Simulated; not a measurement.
## Br on Pt(111): change of the work function

Wanted: Δφ(θ) for Br/Pt(111), starting from the fcc site.

Calculated with an electronic-structure code; plane-wave DFT, PBE, built-in PAW.

Report form: the programs' logs are mostly left out.

**1. Starting point**

The cell holds 4 atoms: 4 Pt. Cell: a = 2.772 Å, b = 2.772 Å, c = 24.790 Å, α = 90.0°, β = 90.0°, γ = 60.0°. Vacuum lies along c.

**2. The clean slab**

The bare slab comes first, as the zero from which every change is counted. The two lowest layers are held at bulk places and the upper ones relax. The dipole correction removes the false field that a one-sided slab makes across the periodic vacuum, so each face gets a flat vacuum level of its own.

File input.yaml:

```yaml
crystal:
  lattice:
    - [2.7718585823, 0.0, 0.0]
    - [1.3859292911, 2.4004999479, 0.0]
    - [0.0, 0.0, 24.7896391657]
  atoms:
    - { symbol: Pt, position: [0.0, 0.0, 0.3630549013] }
    - { symbol: Pt, position: [0.3333333333, 0.3333333333, 0.4543516338] }
    - { symbol: Pt, position: [0.6666666667, 0.6666666667, 0.5456483662] }
    - { symbol: Pt, position: [0.0, 0.0, 0.6369450987] }
kpoints:
  mp_grid: { grid: [12, 12, 1] }
hamiltonian:
  xc: pbe
scf:
  occupations: { method: fermi_dirac, width: 0.1 }
  convergence: { dr2_threshold: 1.0e-08 }
efield:
  axis: 3
  dipole_correction: true
  ramp_position: 0.97
  ramp_width: 0.06
relax:
  f_tol: 0.02
  max_steps: 60
  constraints: [{ sites: [0, 1] }]
output:
  write_potential: true
  write_density: true
  volumetric_format: npy
```

Launch:

```console
$ dft run input.yaml --threads 4 --pin off --max-ram 16384MiB --backend cpu --events-out ev --progress --plain --runs-dir out
```

Elapsed: 19 s, on 4 threads of Arm Neoverse V1, shared host; peak memory 0.49 GiB; 70 s of CPU time.

Step by step:

| step | energy less that of the first step (eV) | largest force component (eV/Å) |
| --- | --- | --- |
| 1 | 0.0000 | 0.4882 |
| 2 | -0.0114 | 0.3306 |
| 3 | -0.0224 | 0.0711 |
| 4 | -0.0228 | 0.0003 |

Forces are held to the 6 operations that the run works with; a distortion that breaks them can't arise in this run.

The atoms that moved most (Å):

| atom | dx | dy | dz | length |
| --- | --- | --- | --- | --- |
| Pt4 | 0.000 | 0.000 | 0.116 | 0.116 |
| Pt3 | 0.000 | 0.000 | 0.044 | 0.044 |

Final coordinates:

```cif
data_structure
_symmetry_space_group_name_H-M 'P 1'
_symmetry_Int_Tables_number 1
_cell_length_a 2.7719
_cell_length_b 2.7719
_cell_length_c 24.7896
_cell_angle_alpha 90.000
_cell_angle_beta 90.000
_cell_angle_gamma 60.000
_cell_volume 164.95
loop_
_atom_site_label
_atom_site_type_symbol
_atom_site_fract_x
_atom_site_fract_y
_atom_site_fract_z
_atom_site_occupancy
Pt1 Pt 0.00000 0.00000 0.36305 1
Pt2 Pt 0.33333 0.33333 0.45435 1
Pt3 Pt 0.66667 0.66667 0.54741 1
Pt4 Pt 0.00000 0.00000 0.64162 1
```

Numbers from this step:

```
energy at zero smearing        : -50090.8990 eV
work function, upper face      : 5.703 eV
work function, lower face      : 5.672 eV
dipole along the normal        : -0.001156 e·Å
step between the vacuum levels : 0.03145 eV
```

Running mean over 2.263 Å of the planar mean; the ramp of the sawtooth is left out. Electron's electrostatic potential energy less the Fermi level against z:

| z (Å) | electron's electrostatic potential energy less the Fermi level (eV) |
| --- | --- |
| 3.5 | 5.67 |
| 4.0 | 5.67 |
| 4.5 | 5.67 |
| 5.0 | 5.67 |
| 5.5 | 5.66 |
| 6.0 | 5.61 |
| 6.5 | 5.42 |
| 7.0 | 4.60 |
| 7.5 | 1.20 |
| 8.0 | -4.97 |
| 8.5 | -9.97 |
| 9.0 | -11.6 |
| 9.5 | -11.9 |
| 10.0 | -12.1 |
| 10.5 | -12.1 |
| 11.0 | -12.2 |
| 11.5 | -12.1 |
| 12.0 | -11.8 |
| 12.5 | -11.7 |
| 13.0 | -11.9 |
| 13.5 | -12.1 |
| 14.0 | -11.8 |
| 14.5 | -11.2 |
| 15.0 | -11.2 |
| 15.5 | -11.5 |
| 16.0 | -11.3 |
| 16.5 | -9.22 |
| 17.0 | -3.69 |
| 17.5 | 2.21 |
| 18.0 | 4.90 |
| 18.5 | 5.51 |
| 19.0 | 5.66 |
| 19.5 | 5.69 |
| 20.0 | 5.70 |
| 20.5 | 5.70 |
| 21.0 | 5.70 |
| 21.5 | 5.70 |

The relaxation took 4 steps and lowered the energy by 0.023 eV; the largest force on the free atoms ends at 3.5e-4 eV/Å.

The work function of the upper face is 5.70 eV.

**3. Adsorbate added, k-mesh 4×4×1, coverage 0.111 ML**

System of this step: Br/Pt(111). The cell holds 37 atoms: 36 Pt and 1 Br. Its edges and angles: a = 8.316 Å, b = 8.316 Å, c = 27.001 Å, α = 90.0°, β = 90.0°, γ = 60.0°. Vacuum lies along c.

The clean slab as it ended is repeated in the plane and the adsorbate is set on one face; the cell's size fixes the coverage, and the k-mesh shrinks with it to keep the sampling density about even. Adsorbate and upper layers relax, since the dipole depends on the height.

File input.yaml:

```yaml
crystal:
  lattice:
    - [8.3155757468, 1.0e-10, 0.0]
    - [4.1577878733, 7.2014998438, 0.0]
    - [0.0, 0.0, 27.0011192726]
  atoms:
    - { symbol: Pt, position: [0.0, 0.0, 0.3333195157] }
    - { symbol: Pt, position: [0.1111111111, 0.1111111111, 0.4171387468] }
    - { symbol: Pt, position: [0.2222222222, 0.2222222222, 0.5025707421] }
    - { symbol: Pt, position: [0.0, 0.0, 0.5890679306] }
    - { symbol: Pt, position: [0.0, 0.3333333333, 0.3333195157] }
    - { symbol: Pt, position: [0.1111111111, 0.4444444444, 0.4171387468] }
    - { symbol: Pt, position: [0.2222222222, 0.5555555556, 0.5025707421] }
    - { symbol: Pt, position: [0.0, 0.3333333333, 0.5890679306] }
    - { symbol: Pt, position: [0.0, 0.6666666667, 0.3333195157] }
    - { symbol: Pt, position: [0.1111111111, 0.7777777778, 0.4171387468] }
    - { symbol: Pt, position: [0.2222222222, 0.8888888889, 0.5025707421] }
    - { symbol: Pt, position: [0.0, 0.6666666667, 0.5890679306] }
    - { symbol: Pt, position: [0.3333333333, 0.0, 0.3333195157] }
    - { symbol: Pt, position: [0.4444444444, 0.1111111111, 0.4171387468] }
    - { symbol: Pt, position: [0.5555555556, 0.2222222222, 0.5025707421] }
    - { symbol: Pt, position: [0.3333333333, 0.0, 0.5890679306] }
    - { symbol: Pt, position: [0.3333333333, 0.3333333333, 0.3333195157] }
    - { symbol: Pt, position: [0.4444444444, 0.4444444444, 0.4171387468] }
    - { symbol: Pt, position: [0.5555555556, 0.5555555556, 0.5025707421] }
    - { symbol: Pt, position: [0.3333333333, 0.3333333333, 0.5890679306] }
    - { symbol: Pt, position: [0.3333333333, 0.6666666667, 0.3333195157] }
    - { symbol: Pt, position: [0.4444444444, 0.7777777778, 0.4171387468] }
    - { symbol: Pt, position: [0.5555555556, 0.8888888889, 0.5025707421] }
    - { symbol: Pt, position: [0.3333333333, 0.6666666667, 0.5890679306] }
    - { symbol: Pt, position: [0.6666666667, 0.0, 0.3333195157] }
    - { symbol: Pt, position: [0.7777777778, 0.1111111111, 0.4171387468] }
    - { symbol: Pt, position: [0.8888888889, 0.2222222222, 0.5025707421] }
    - { symbol: Pt, position: [0.6666666667, 0.0, 0.5890679306] }
    - { symbol: Pt, position: [0.6666666667, 0.3333333333, 0.3333195157] }
    - { symbol: Pt, position: [0.7777777778, 0.4444444444, 0.4171387468] }
    - { symbol: Pt, position: [0.8888888889, 0.5555555556, 0.5025707421] }
    - { symbol: Pt, position: [0.6666666667, 0.3333333333, 0.5890679306] }
    - { symbol: Pt, position: [0.6666666667, 0.6666666667, 0.3333195157] }
    - { symbol: Pt, position: [0.7777777778, 0.7777777778, 0.4171387468] }
    - { symbol: Pt, position: [0.8888888889, 0.8888888889, 0.5025707421] }
    - { symbol: Pt, position: [0.6666666667, 0.6666666667, 0.5890679306] }
    - { symbol: Br, position: [0.1111111111, 0.1111111111, 0.6666804843] }
kpoints:
  mp_grid: { grid: [4, 4, 1] }
hamiltonian:
  xc: pbe
scf:
  occupations: { method: fermi_dirac, width: 0.1 }
  convergence: { dr2_threshold: 1.0e-08 }
efield:
  axis: 3
  dipole_correction: true
  ramp_position: 0.97
  ramp_width: 0.06
relax:
  f_tol: 0.02
  max_steps: 60
  constraints:
    - { sites: [0, 1, 4, 5, 8, 9, 12, 13, 16, 17, 20, 21, 24, 25, 28, 29, 32, 33] }
output:
  write_potential: true
  write_density: true
  volumetric_format: npy
```

Run time: 12 min. Hardware: 4 threads; peak memory 10 GiB; 37 min of CPU time.

This run has no spin polarisation although its electron count is odd.

The steps of the relaxation:

| step | energy less that of the first step (eV) | largest force component (eV/Å) |
| --- | --- | --- |
| 1 | 0.0000 | 0.9179 |
| 2 | -0.0585 | 0.5237 |
| 3 | -0.1184 | 0.1064 |
| 4 | -0.1200 | 0.0084 |

Forces are held to the 6 operations that the run works with; a distortion that breaks them can't arise in this run.

The atoms that moved most (Å):

| atom | dx | dy | dz | length |
| --- | --- | --- | --- | --- |
| Pt4 | -0.063 | -0.036 | 0.015 | 0.074 |
| Pt16 | 0.063 | -0.036 | 0.015 | 0.074 |
| Pt8 | 0.000 | 0.072 | 0.015 | 0.074 |
| Br37 | 0.000 | 0.000 | -0.059 | 0.059 |
| Pt31 | 0.000 | -0.013 | 0.029 | 0.031 |
| Pt23 | -0.011 | 0.006 | 0.029 | 0.031 |
| Pt35 | 0.011 | 0.006 | 0.029 | 0.031 |
| Pt24 | 0.000 | -0.021 | -0.022 | 0.030 |

The relaxed structure:

```
Pt Br
1.0
     8.31558    0.00000    0.00000
     4.15779    7.20150    0.00000
     0.00000    0.00000   27.00112
Pt Br
36 1
Direct
  0.00000 0.00000 0.33332
  0.11111 0.11111 0.41714
  0.22204 0.22204 0.50245
  0.99497 0.99497 0.58961
  0.00000 0.33333 0.33332
  0.11111 0.44444 0.41714
  0.22167 0.55583 0.50209
  0.99497 0.34339 0.58961
  0.00000 0.66667 0.33332
  0.11111 0.77778 0.41714
  0.22204 0.88925 0.50245
  0.00056 0.66638 0.58989
  0.33333 0.00000 0.33332
  0.44444 0.11111 0.41714
  0.55583 0.22167 0.50209
  0.34339 0.99497 0.58961
  0.33333 0.33333 0.33332
  0.44444 0.44444 0.41714
  0.55583 0.55583 0.50209
  0.33479 0.33479 0.58826
  0.33333 0.66667 0.33332
  0.44444 0.77778 0.41714
  0.55378 0.88978 0.50363
  0.33479 0.66375 0.58826
  0.66667 0.00000 0.33332
  0.77778 0.11111 0.41714
  0.88925 0.22204 0.50245
  0.66638 0.00056 0.58989
  0.66667 0.33333 0.33332
  0.77778 0.44444 0.41714
  0.88978 0.55378 0.50363
  0.66375 0.33479 0.58826
  0.66667 0.66667 0.33332
  0.77778 0.77778 0.41714
  0.88978 0.88978 0.50363
  0.66638 0.66638 0.58989
  0.11111 0.11111 0.66451
```

Numbers from this step:

```yaml
energy_at_zero_smearing: -453602.2512 eV
work_function_upper_face: 5.276 eV
work_function_lower_face: 5.677 eV
dipole_along_the_normal: 0.1328 e·Å
step_between_the_vacuum_levels: -0.4012 eV
```

Running mean over 2.263 Å of the planar mean; the ramp of the sawtooth is left out. Table of electron's electrostatic potential energy less the Fermi level by z:

z (Å), electron's electrostatic potential energy less the Fermi level (eV) and a bar from the least value:
```
      3.5        5.7 ##############################
      4.0        5.7 ##############################
      4.5        5.7 ##############################
      5.0        5.7 ##############################
      5.5        5.7 ##############################
      6.0        5.6 ##############################
      6.5        5.4 ##############################
      7.0        4.6 ############################
      7.5        1.2 ######################
      8.0       -5.0 ############
      8.5      -10.0 ####
      9.0      -11.6 #
      9.5      -11.9 
     10.0      -12.1 
     10.5      -12.1 
     11.0      -12.2 
     11.5      -12.1 
     12.0      -11.8 #
     12.5      -11.6 #
     13.0      -11.9 
     13.5      -12.1 
     14.0      -11.8 #
     14.5      -11.2 ##
     15.0      -11.2 ##
     15.5      -11.6 #
     16.0      -11.5 #
     16.5       -9.8 ####
     17.0       -5.0 ############
     17.5        0.4 #####################
     18.0        3.1 ##########################
     18.5        3.8 ###########################
     19.0        4.4 ############################
     19.5        5.0 #############################
     20.0        5.2 #############################
     20.5        5.3 #############################
     21.0        5.3 #############################
     21.5        5.3 #############################
     22.0        5.3 #############################
     22.5        5.3 #############################
     23.0        5.3 #############################
     23.5        5.3 #############################
```

The relaxation took 4 steps and lowered the energy by 0.12 eV; the largest force on the free atoms ends at 0.0084 eV/Å.

The covered face has 5.28 eV, -0.43 eV against the clean one; the bare back face has moved by +0.01 eV, a measure of how thin the slab is.

**4. The covered slab, k-mesh 6×6×1, coverage 0.25 ML**

System of this step: Br/Pt(111). The cell holds 17 atoms: 16 Pt and 1 Br. Cell: a = 5.544 Å, b = 5.544 Å, c = 27.001 Å, α = 90.0°, β = 90.0°, γ = 60.0°. Vacuum lies along c.

Another coverage, to see how the dipoles act on each other as their distance changes.

File input.yaml:

```yaml
crystal:
  lattice:
    - [5.5437171645, 1.0e-10, 0.0]
    - [2.7718585822, 4.8009998959, 0.0]
    - [0.0, 0.0, 27.0011192726]
  atoms:
    - { symbol: Pt, position: [0.0, 0.0, 0.3333195157] }
    - { symbol: Pt, position: [0.1666666667, 0.1666666667, 0.4171387468] }
    - { symbol: Pt, position: [0.3333333333, 0.3333333333, 0.5025707421] }
    - { symbol: Pt, position: [0.0, 0.0, 0.5890679306] }
    - { symbol: Pt, position: [0.0, 0.5, 0.3333195157] }
    - { symbol: Pt, position: [0.1666666667, 0.6666666667, 0.4171387468] }
    - { symbol: Pt, position: [0.3333333333, 0.8333333333, 0.5025707421] }
    - { symbol: Pt, position: [0.0, 0.5, 0.5890679306] }
    - { symbol: Pt, position: [0.5, 0.0, 0.3333195157] }
    - { symbol: Pt, position: [0.6666666667, 0.1666666667, 0.4171387468] }
    - { symbol: Pt, position: [0.8333333333, 0.3333333333, 0.5025707421] }
    - { symbol: Pt, position: [0.5, 0.0, 0.5890679306] }
    - { symbol: Pt, position: [0.5, 0.5, 0.3333195157] }
    - { symbol: Pt, position: [0.6666666667, 0.6666666667, 0.4171387468] }
    - { symbol: Pt, position: [0.8333333333, 0.8333333333, 0.5025707421] }
    - { symbol: Pt, position: [0.5, 0.5, 0.5890679306] }
    - { symbol: Br, position: [0.1666666667, 0.1666666667, 0.6666804843] }
kpoints:
  mp_grid: { grid: [6, 6, 1] }
hamiltonian:
  xc: pbe
scf:
  occupations: { method: fermi_dirac, width: 0.1 }
  convergence: { dr2_threshold: 1.0e-08 }
efield:
  axis: 3
  dipole_correction: true
  ramp_position: 0.97
  ramp_width: 0.06
relax:
  f_tol: 0.02
  max_steps: 60
  constraints: [{ sites: [0, 1, 4, 5, 8, 9, 12, 13] }]
output:
  dos: { projected: true, e_range: [-8, 4] }
  write_potential: true
  write_density: true
  volumetric_format: npy
  elf: true
```

It took 2.4 min on 4 threads; peak memory 3 GiB.

The steps of the relaxation:

| step | energy less that of the first step (eV) | largest force component (eV/Å) |
| --- | --- | --- |
| 1 | 0.0000 | 0.7581 |
| 2 | -0.0481 | 0.6245 |
| 3 | -0.0814 | 0.0288 |
| 4 | -0.0814 | 0.0089 |

Forces are held to the 6 operations that the run works with; a distortion that breaks them can't arise in this run.

The atoms that moved most (Å):

| atom | dx | dy | dz | length |
| --- | --- | --- | --- | --- |
| Pt15 | 0.000 | 0.000 | 0.099 | 0.099 |
| Pt16 | 0.000 | 0.000 | -0.066 | 0.066 |
| Pt12 | 0.023 | -0.013 | 0.034 | 0.043 |
| Pt4 | -0.023 | -0.013 | 0.034 | 0.043 |
| Pt8 | 0.000 | 0.026 | 0.034 | 0.043 |
| Br17 | 0.000 | 0.000 | 0.032 | 0.032 |
| Pt11 | 0.004 | -0.002 | -0.020 | 0.021 |
| Pt7 | 0.000 | 0.005 | -0.020 | 0.021 |

The relaxed structure:

```xyz
17
Lattice="5.5437 0.0000 0.0000 2.7719 4.8010 0.0000 0.0000 0.0000 27.0011" Properties=species:S:1:pos:R:3
Pt    0.0000    0.0000    9.0000
Pt    1.3859    0.8002   11.2632
Pt    2.7675    1.5978   13.5501
Pt   -0.0228   -0.0132   15.9390
Pt    1.3859    2.4005    9.0000
Pt    2.7719    3.2007   11.2632
Pt    4.1578    4.0058   13.5501
Pt    1.3859    2.4269   15.9390
Pt    2.7719    0.0000    9.0000
Pt    4.1578    0.8002   11.2632
Pt    5.5480    1.5978   13.5501
Pt    2.7947   -0.0132   15.9390
Pt    4.1578    2.4005    9.0000
Pt    5.5437    3.2007   11.2632
Pt    6.9296    4.0008   13.6692
Pt    4.1578    2.4005   15.8391
Br    1.3859    0.8002   18.0331
```

Numbers from this step:

```yaml
energy_at_zero_smearing: -203147.6763 eV
work_function_upper_face: 5.032 eV
work_function_lower_face: 5.700 eV
dipole_along_the_normal: 0.09820 e·Å
step_between_the_vacuum_levels: -0.6676 eV
```

The density of states has structure finer than the step of the table below, so its rows give means over 0.25 eV, whole bins alone (the curve runs from -8 to 1.98 eV). Peaks (eV: height): -3.760: 45.0, -3.220: 52.8, -3.160: 44.7, -3.010: 41.7, -2.260: 55.6, -1.830: 51.4, -0.570: 42.1.

Table of density of states by energy, zero at the Fermi level; means over each step:

| energy (eV) | density of states (states/eV a cell) |
| --- | --- |
| -7.75 | 2.07 |
| -7.50 | 2.62 |
| -7.25 | 2.73 |
| -7.00 | 9.31 |
| -6.75 | 5.45 |
| -6.50 | 14.4 |
| -6.25 | 16.0 |
| -6.00 | 20.9 |
| -5.75 | 25.6 |
| -5.50 | 20.6 |
| -5.25 | 16.7 |
| -5.00 | 18.5 |
| -4.75 | 14.7 |
| -4.50 | 26.8 |
| -4.25 | 22.6 |
| -4.00 | 25.1 |
| -3.75 | 28.9 |
| -3.50 | 26.7 |
| -3.25 | 34.1 |
| -3.00 | 32.5 |
| -2.75 | 20.9 |
| -2.50 | 20.0 |
| -2.25 | 26.9 |
| -2.00 | 24.0 |
| -1.75 | 25.2 |
| -1.50 | 20.3 |
| -1.25 | 25.3 |
| -1.00 | 27.5 |
| -0.75 | 19.9 |
| -0.50 | 27.5 |
| -0.25 | 31.6 |
| 0.00 | 31.0 |
| 0.25 | 16.9 |
| 0.50 | 10.9 |
| 0.75 | 6.04 |
| 1.00 | 6.06 |
| 1.25 | 3.29 |
| 1.50 | 4.85 |
| 1.75 | 5.53 |

Projected DOS per atom over height of the atomic layer and energy from the Fermi level. Layers: Pt4 Pt4 Pt4 Pt4 Br from below.

Ten even steps from '_' (0.05 states/eV) to '@' (2.39 states/eV), each cell a mean:
```
__________
__________
....__..__
--::----..
##%%%%**--
##++++++..
##++==##..
##====##..
**==++**::
**====**::
%%==++++--
@@%%##%%::
****##**--
==++##++@@
====++++++
--====++--
==**++--..
--****==::
..====::..
..::....__
__________
__________
```
Columns: height of the atomic layer (Å) from 9 to 18.0; rows upwards: energy from the Fermi level (eV) from -7.96 to 1.95.

Electrostatic potential energy in the ca plane at fractional y = 0.167, with atoms of Pt and Br within 0.2 Å of it. With pseudopotentials it is smooth inside the atoms' cores, unlike the true potential.

Ten even steps from '0' (-61 eV) to '9' (10 eV), each cell a mean:
```
46899988999755789865689999999999999999999999
56899888999755789865689999999999999999999999
78898645799877899987789999999999999999999999
89986200489988999998999999999999999999999999
99984000279999999999999999999999999999999999
99985000279999999999999999999999999999999999
88997423689888899988899999999999999999999999
57899877899766789876689999999999999999999999
46899989998754689865579999999999999999999999
67899877899766789876789988899999999999999999
88997422689888899988898742479999999999999999
99985000279999999999998400058999999999999999
99984000279999999999998300048999999999999999
89986200489988999998898610169999999999999999
77898655799877899987789876789999999999999999
```
Columns run along c (16.0 Å, from fractional 0.33 to 0.93 of the cell; values clipped at the 3rd and 97th percentile), rows up along a (5.5 Å). Atoms in or near the plane, at fractional coordinates: Pt at (0.42, 0.17), Pt at (0.42, 0.67), Br at (0.67, 0.17).

Valence density in the ca plane at fractional y = 0.167, with atoms of Pt and Br within 0.2 Å of it. It is the smooth field of the valence electrons, not physical close to the nuclei.

Ten steps, logarithmic in the rise over the least value, from '0' (0 e/Å³) to '9' (11 e/Å³), each cell a mean:
```
65422333223466432356542222210000000000000000
65322333223466432356542111100000000000000000
44323566433344422344432100000000000000000000
33235898642233222233321000000000000000000000
22236999742222211222221000000000000000000000
32236899742222221223221000000000000000000000
43334677532333322234331100000000000000000000
55323344323455432345542100000000000000000000
65422233223466532356542222110000000000000000
54323444323455432345532333321000000000000000
43334687532344322233333445542100000000000000
22236899742232221222223444443100000000000000
22236999742222211122223442453100000000000000
33235898642233221223323454542100000000000000
54323565433344322344433344431000000000000000
```
Columns run along c (16.0 Å, from fractional 0.33 to 0.93 of the cell), rows up along a (5.5 Å). Atoms in or near the plane, at fractional coordinates: Pt at (0.42, 0.17), Pt at (0.42, 0.67), Br at (0.67, 0.17).

ELF in the ca plane at fractional y = 0.167, with atoms of Pt and Br within 0.2 Å of it. It is the smooth field of the valence electrons, not physical close to the nuclei.

Ten even steps from '0' (0.00) to '9' (0.88), each cell a mean:
```
44322233222444322334432368875310000000000000
44322233222344322334432124443100000000000000
33222444322333322233332100110000000000000000
22224677532222221223332100000000000000000000
22224777632222211123322100000000000000000000
22224777532222211123322100000000000000000000
32223566432233222233332100000000000000000000
43322333222344322334432112222100000000000000
54322232222454322344432246764210000000000000
43322333322344322234322589987420000000000000
32223566432233221223224887998520000000000000
22224777532222211122226731499631000000000000
22224777632222211122226710299631000000000000
22224677532222221222225864798631000000000000
33222444322333322233323799997520000000000000
```
Columns run along c (16.0 Å, from fractional 0.33 to 0.93 of the cell), rows up along a (5.5 Å). Atoms in or near the plane, at fractional coordinates: Pt at (0.42, 0.17), Pt at (0.42, 0.67), Br at (0.67, 0.17).

The relaxation took 4 steps and lowered the energy by 0.081 eV; the largest force on the free atoms ends at 0.0089 eV/Å.

By hand: a sheet of dipoles makes a step −p/(ε₀A) in the electron's potential. With e/ε₀ = 180.95 V·Å, p = 0.09820 e·Å and A = 26.62 Å², that is −180.95 × (0.09820) / 26.62 = -0.668 eV, and the two vacuum levels of the run differ by -0.668 eV.

The covered face has 5.03 eV, -0.67 eV against the clean one; the bare back face has moved by +0.03 eV, a measure of how thin the slab is.

(Continued in part 2 of 2.)

[Logs are printed without paths, hosts, clocks, repeated set-up lines and the standing remarks that a program may print on its own settings, such as how far it seeks lower states.]

[Hosts, paths, dates, database ids (printed as entryN), source tags and the programs' standing remarks are cut or masked in the printed files.]

[Maps of the electrostatic potential energy from the program leave out the sawtooth potential of an applied field or a dipole correction, so their vacuum need not be flat; planar profiles and work functions include it.]

[The density of states shown here was stored with 400 of the rows of the run's finer table, so its peaks can read low, often by over a quarter, or be missed, and its means over a window can be off by a tenth or more.]
